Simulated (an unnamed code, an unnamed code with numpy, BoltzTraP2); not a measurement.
# Strain and the band edges of LuInN2 (invented, CuAu-ordered zincblende type)

Aim: how do the band edges of LuInN2 (invented, CuAu-ordered zincblende type) move and split under small strains? The cell was relaxed beforehand at this level; its volume lies 18.0 % under that of the starting entry.

Main program and level: unnamed code; DFT PBEsol, scalar-relativistic, plane waves, PAW.

Report form: the programs' logs are mostly left out.

**1. Set-up**

The structure is tetragonal, space group P-4m2 (No. 115). The conventional cell has a = 3.587 Å, b = 3.587 Å, c = 4.945 Å, α = 90.00°, β = 90.00°, γ = 90.00°. In has 4 N at 2.18 Å nearest. Lu has 4 N at 2.18 Å nearest. N has 2 Lu at 2.18 Å and 2 In at 2.18 Å nearest. Farther neighbours and most contacts between anions are not listed.

Coordinates:

```cif
data_structure
_symmetry_space_group_name_H-M 'P-4m2'
_symmetry_Int_Tables_number 115
_cell_length_a 3.5871
_cell_length_b 3.5871
_cell_length_c 4.9451
_cell_angle_alpha 90.000
_cell_angle_beta 90.000
_cell_angle_gamma 90.000
_cell_volume 63.63
loop_
_atom_site_label
_atom_site_type_symbol
_atom_site_symmetry_multiplicity
_atom_site_Wyckoff_symbol
_atom_site_fract_x
_atom_site_fract_y
_atom_site_fract_z
_atom_site_occupancy
In1 In 1 a 0.00000 0.00000 0.00000 1
Lu1 Lu 1 c 0.50000 0.50000 0.50000 1
N1 N 2 g 0.00000 0.50000 0.25064 1
```

**2. Tighter thresholds**

The runs that follow take small differences, which need a base closer to rest than an ordinary relaxation gives.

Contents of input.yaml:

```yaml
crystal:
  lattice:
    - [3.5870699965, 0.0, 0.0]
    - [0.0, 3.5870699965, 0.0]
    - [0.0, 0.0, 4.9450505079]
  atoms:
    - { symbol: In, position: [0.0, 0.0, 0.0] }
    - { symbol: Lu, position: [0.5, 0.5, 0.5] }
    - { symbol: "N", position: [0.0, 0.5, 0.2506403551] }
    - { symbol: "N", position: [0.5, 0.0, 0.7493596449] }
kpoints:
  mp_grid: { grid: [8, 8, 6] }
hamiltonian:
  xc: pbesol
scf:
  occupations: { method: fixed }
output:
  forces: true
  stress: true
  eigenvalues: true
relax:
  adjacent_minimum: "off"
  f_tol: 0.001
  max_steps: 60
  cell: { stress_tol: 0.01 }
```

The run is started by

```bash
$ dft run input.yaml --threads 2 --pin off --max-ram 5120MiB --backend cpu --events-out ev --progress --plain --runs-dir out
```

The job ended after 21 s (2 threads of Intel Xeon Platinum 8259CL at 2.50GHz (Skylake/Cascade Lake), shared host; peak memory 0.43 GiB).

Little changed from the start: no atom moved by 0.005 Å and no cell edge by 0.1 %.

Numbers from this step:

* free energy: -20896.9668 eV
* pressure: 0.001022 GPa
* energy per atom: -5224.2417 eV
* volume per atom: 15.91 Å³
* VBM k: 0, 0, -0.5
* CBM k: 0, 0, 0
* gap on the ground-state mesh: 0.6879 eV
* direct gap on the ground-state mesh: 1.533 eV

**3. Curvature at the band edges**

The curvature is taken from levels at small steps around each extremum, in 13 directions and at two step lengths.

Contents of input.yaml:

```yaml
crystal:
  lattice:
    - [3.5871443606, 0.0, 0.0]
    - [0.0, 3.5871443606, 0.0]
    - [0.0, 0.0, 4.9446163315]
  atoms:
    - { symbol: In, position: [0.0, 0.0, 0.0] }
    - { symbol: Lu, position: [0.5, 0.5, 0.5] }
    - { symbol: "N", position: [0.0, 0.5, 0.2506528006] }
    - { symbol: "N", position: [0.5, 0.0, 0.7493471994] }
kpoints:
  mp_grid: { grid: [8, 8, 6] }
hamiltonian:
  xc: pbesol
scf:
  occupations: { method: gaussian, width: 0.01 }
  n_extra_bands: 10
output:
  eigenvalues: true
  eigenstates:
    kpoints:
      - [0.0, 0.0, 0.0]
      - [0.004567294, 0.0, 0.0]
      - [0.0, 0.004567294, 0.0]
      - [0.0, 0.0, 0.006295681]
      - [0.003229565, 0.003229565, 0.0]
      - [0.003229565, -0.003229565, 0.0]
      - [0.003229565, 0.0, 0.004451719]
      - [0.003229565, 0.0, -0.004451719]
      [... 151 more points cut here ...]
checkpoint:
  read: start.run
  write: ck
  compress: false
  write_wavefunctions: false
  write_every: 100000
```

Elapsed: 15 s, on 2 threads; peak memory 0.51 GiB.

Numbers from this step:

* gap: 0.6879 eV
* least direct gap at the extrema: 1.533 eV

Principal masses from central differences at 0.008 and 0.03 1/Å; none where several bands meet, where no mass tensor could be fitted or where the gap at the point is too small for a parabola. Band extrema:

```csv
band,point,k1,k2,k3,valleys in the zone,degeneracy,E - E_VBM (eV),direct gap there (eV),m1 (m_e),m2 (m_e),m3 (m_e),DOS mass of one valley (m_e),conductivity mass (m_e),non-parabolicity (1/eV)
conduction,Γ,0,0,0,1,1,0.6879,1.533,0.185,0.185,0.337,0.226,0.218,-
valence,Z,0,0,-0.5,1,2,0,3.216,-,-,-,-,-,-
valence,M,-0.5,-0.5,0,1,1,-0.3243,3.285,1.56,4.37,4.37,3.1,2.74,-
```

The refined gap is 0.688 eV, within a few meV of the value on the ground-state mesh. Spin–orbit coupling is left out, and with these heavy atoms it can move the edges and change the masses.

**4. Strained cell: uniform, +0.5 %**

Uniform scaling of the cell gives the volume potentials and the stiffness against it.

The cell differs from the one that the last finished run ended in (a 3.587 → 3.605 Å, b 3.587 → 3.605 Å, c 4.945 → 4.969 Å).

Contents of input.yaml:

```yaml
crystal:
  lattice:
    - [3.6050800824, 0.0, 0.0]
    - [0.0, 3.6050800824, 0.0]
    - [0.0, 0.0, 4.9693394131]
  atoms:
    - { symbol: In, position: [0.0, 0.0, 0.0] }
    - { symbol: Lu, position: [0.5, 0.5, 0.5] }
    - { symbol: "N", position: [0.0, 0.5, 0.2506528006] }
    - { symbol: "N", position: [0.5, 0.0, 0.7493471994] }
kpoints:
  mp_grid: { grid: [6, 6, 4] }
hamiltonian:
  xc: pbesol
scf:
  occupations: { method: gaussian, width: 0.01 }
  n_extra_bands: 8
output:
  forces: true
  stress: true
  eigenvalues: true
  eigenstates: { kpoints: [[0.0, 0.0, 0.0], [0.0, 0.0, 0.5]] }
  write_potential: true
  volumetric_format: npy
relax:
  adjacent_minimum: "off"
  f_tol: 0.002
  max_steps: 30
```

It took 13 s on 2 threads; peak memory 0.44 GiB; 25 s of CPU time.

Hardly anything moved in the relaxation; the energy changed by under 0.2 meV an atom.

A gap read on the k-mesh alone can miss the band edges.

From the run's Fermi level; bands 1 to 24 are filled. Levels at the listed points:

```csv
k1,k2,k3,band 22 (eV),band 23 (eV),band 24 (eV),band 25 (eV),band 26 (eV),band 27 (eV)
0,0,0,-1.489,-1.147,-1.147,0.3233,2.719,4.891
0,0,0.5,-2.143,-0.3234,-0.3234,2.865,3.15,5.326
```

The pressure is -1.90 GPa.

**5. Strained cell: uniform, -0.5 %**

The opposite sign, so that central differences cancel the even orders.

The cell differs from the one that the last finished run ended in (a 3.605 → 3.569 Å, b 3.605 → 3.569 Å, c 4.969 → 4.920 Å).

Edit input.yaml of step 4 so:

```diff
@@ -2,5 +2,5 @@
   lattice:
-    - [3.6050800824, 0.0, 0.0]
-    - [0.0, 3.6050800824, 0.0]
-    - [0.0, 0.0, 4.9693394131]
+    - [3.5692086388, 0.0, 0.0]
+    - [0.0, 3.5692086388, 0.0]
+    - [0.0, 0.0, 4.9198932498]
   atoms:
```

It took 11 s on 2 threads; peak memory 0.44 GiB.

No atom moved by 0.005 Å in the relaxation.

From the run's Fermi level; bands 1 to 24 are filled. Levels at the listed points:

```csv
k1,k2,k3,band 22 (eV),band 23 (eV),band 24 (eV),band 25 (eV),band 26 (eV),band 27 (eV)
0,0,0,-1.573,-1.232,-1.232,0.3634,2.678,4.905
0,0,0.5,-2.236,-0.3635,-0.3635,2.877,3.234,5.332
```

The pressure is 2.03 GPa.

**6. Strained cell: along x, +0.5 %**

A stretch along x gives the potentials and stresses for that axis.

The cell differs from the one that the last finished run ended in (a 3.569 → 3.605 Å, b 3.569 → 3.587 Å, c 4.920 → 4.945 Å).

Edit input.yaml of step 5 so:

```diff
@@ -2,5 +2,5 @@
   lattice:
-    - [3.5692086388, 0.0, 0.0]
-    - [0.0, 3.5692086388, 0.0]
-    - [0.0, 0.0, 4.9198932498]
+    - [3.6050800824, 0.0, 0.0]
+    - [0.0, 3.5871443606, 0.0]
+    - [0.0, 0.0, 4.9446163315]
   atoms:
```

Elapsed: 21 s, on 2 threads; peak memory 0.46 GiB; 41 s of CPU time.

Hardly anything moved in the relaxation; the energy changed by under 0.2 meV an atom.

From the run's Fermi level; bands 1 to 24 are filled. Levels at the listed points:

```csv
k1,k2,k3,band 22 (eV),band 23 (eV),band 24 (eV),band 25 (eV),band 26 (eV),band 27 (eV)
0,0,0,-1.51,-1.194,-1.164,0.3337,2.7,4.89
0,0,0.5,-2.165,-0.3529,-0.3337,2.867,3.182,5.334
```

**7. Strained cell: along x, -0.5 %**

The same strain reversed: the difference of the two runs gives the linear term.

The cell differs from the one that the last finished run ended in (a 3.605 → 3.569 Å).

Edit input.yaml of step 6 so:

```diff
@@ -2,3 +2,3 @@
   lattice:
-    - [3.6050800824, 0.0, 0.0]
+    - [3.5692086388, 0.0, 0.0]
     - [0.0, 3.5871443606, 0.0]
```

Run time: 31 s. Hardware: 2 threads; peak memory 0.46 GiB.

Hardly anything moved in the relaxation; the energy changed by under 0.2 meV an atom.

From the run's Fermi level; bands 1 to 24 are filled. Levels at the listed points:

```csv
k1,k2,k3,band 22 (eV),band 23 (eV),band 24 (eV),band 25 (eV),band 26 (eV),band 27 (eV)
0,0,0,-1.53,-1.224,-1.192,0.3429,2.687,4.897
0,0,0.5,-2.193,-0.3627,-0.3429,2.863,3.196,5.313
```

**8. Strained cell: along z, +0.5 %**

A stretch along z gives the potentials and stresses for that axis.

The cell differs from the one that the last finished run ended in (a 3.569 → 3.587 Å, c 4.945 → 4.969 Å).

Edit input.yaml of step 7 so:

```diff
@@ -2,5 +2,5 @@
   lattice:
-    - [3.5692086388, 0.0, 0.0]
+    - [3.5871443606, 0.0, 0.0]
     - [0.0, 3.5871443606, 0.0]
-    - [0.0, 0.0, 4.9446163315]
+    - [0.0, 0.0, 4.9693394131]
   atoms:
```

Elapsed: 8.4 s, on 2 threads; peak memory 0.44 GiB.

From the run's Fermi level; bands 1 to 24 are filled. Levels at the listed points:

```csv
k1,k2,k3,band 22 (eV),band 23 (eV),band 24 (eV),band 25 (eV),band 26 (eV),band 27 (eV)
0,0,0,-1.509,-1.175,-1.175,0.3326,2.706,4.899
0,0,0.5,-2.172,-0.3327,-0.3327,2.862,3.164,5.306
```

**9. Strained cell: along z, -0.5 %**

The cell differs from the one that the last finished run ended in (c 4.969 → 4.920 Å).

Edit input.yaml of step 8 so:

```diff
@@ -4,3 +4,3 @@
     - [0.0, 3.5871443606, 0.0]
-    - [0.0, 0.0, 4.9693394131]
+    - [0.0, 0.0, 4.9198932498]
   atoms:
```

Elapsed: 8.1 s, on 2 threads; peak memory 0.44 GiB.

From the run's Fermi level; bands 1 to 24 are filled. Levels at the listed points:

```csv
k1,k2,k3,band 22 (eV),band 23 (eV),band 24 (eV),band 25 (eV),band 26 (eV),band 27 (eV)
0,0,0,-1.553,-1.203,-1.203,0.354,2.691,4.898
0,0,0.5,-2.209,-0.3541,-0.3541,2.881,3.221,5.353
```

**10. Deformation potentials**

Levels of different cells share no zero. Differences between bands need none; single edges are taken against the potential at the nuclei and a deep semicore band.

This step: DFT PBEsol, scalar-relativistic, plane waves, PAW (unnamed code with numpy post-processing).

Numbers from this step:

* modulus for uniform scaling (Voigt): 131.2 GPa
* conduction volume potential: -0.328 eV, from the deepest semicore band
* valence volume potential: 2.349 eV, from the deepest semicore band
* longitudinal constants: 213.4, 213.4, 155 GPa, along x, y and z of the run's Cartesian frame, ions relaxed
* effective acoustic potentials: 0.33, 3.36 eV, electrons and holes, as the scattering model takes them: the volume part, with a shear part where a uniaxial potential or b and d were obtained; below cubic symmetry the r.m.s. over the strain directions that were run, each counted once
* bulk modulus: 130.8 GPa
* volume deformation potential of the gap: -2.678 eV, dE_gap/dlnV
* pressure coefficient of the gap: 21.9 meV/GPa

Central differences at +-0.005; hydro per unit volume strain; mean over a degenerate set; potential at the nuclei: smooth potential under a Gaussian of 0.2 Å, mean over atoms; neither reference gives absolute potentials. Deformation, by row:

```csv
strain,band,point,kx (Å⁻¹),ky (Å⁻¹),kz (Å⁻¹),"dE/d(strain), from the electrostatic potential at the nuclei (eV)",the same from the deepest semicore band (eV),lowest branch less the mean (eV),highest branch less the mean (eV)
hydro,conduction,Γ,0,0,0,-1.949,-0.328,-,-
hydro,valence,Z,0,0,-0.635,0.728,2.349,0,0
xx,conduction,Γ,0,0,0,-1.919,-0.423,-,-
xx,valence,Z,0,0,-0.635,-0.043,1.453,-1.957,1.957
zz,conduction,Γ,0,0,0,-2.03,-0.2,-,-
zz,valence,Z,0,0,-0.635,2.25,4.08,0,0
```

One per cent more volume, by uniform scaling, moves the gap of 0.69 eV by -27 meV.

**11. Summary of results**

| Property | Result |
| --- | --- |
| modulus for uniform scaling (Voigt) | 131.2 GPa |
| conduction volume potential | -0.328 eV, from the deepest semicore band |
| valence volume potential | 2.349 eV, from the deepest semicore band |
| longitudinal constants | 213.4, 213.4, 155 GPa, along x, y and z of the run's Cartesian frame, ions relaxed |
| effective acoustic potentials | 0.33, 3.36 eV, electrons and holes, as the scattering model takes them: the volume part, with a shear part where a uniaxial potential or b and d were obtained; below cubic symmetry the r.m.s. over the strain directions that were run, each counted once |
| bulk modulus | 130.8 GPa |
| volume deformation potential of the gap | -2.678 eV, dE_gap/dlnV |
| pressure coefficient of the gap | 21.9 meV/GPa |

In words: The gap changes by -2.68 eV per unit of uniform volume strain, and by 22 meV per GPa of hydrostatic pressure. Uniform shrinking of the cell opens the gap. Differences between bands need no reference. Shifts of a single edge depend on the reference, and neither one used here is absolute. Spin–orbit coupling is left out, which can shift and split bands of the heavier elements. The structure was built on a prototype and is not known to exist; its stability against other structures was not tested. Heavy hole masses rest on level differences of a few meV, which the changing plane-wave count disturbs at this cutoff; they can be off by a quarter. Below cubic symmetry pressure strains the axes unequally, so the pressure coefficient is built from the potentials along the axes and differs from −a/B.

[Launcher and loader lines and one remark on files are left out of these logs.]

[Logs are printed without paths, hosts, clocks, repeated set-up lines and the standing remarks that a program may print on its own settings, such as how far it seeks lower states.]

[Hosts, paths, dates, database ids (printed as entryN), source tags and the programs' standing remarks are cut or masked in the printed files.]
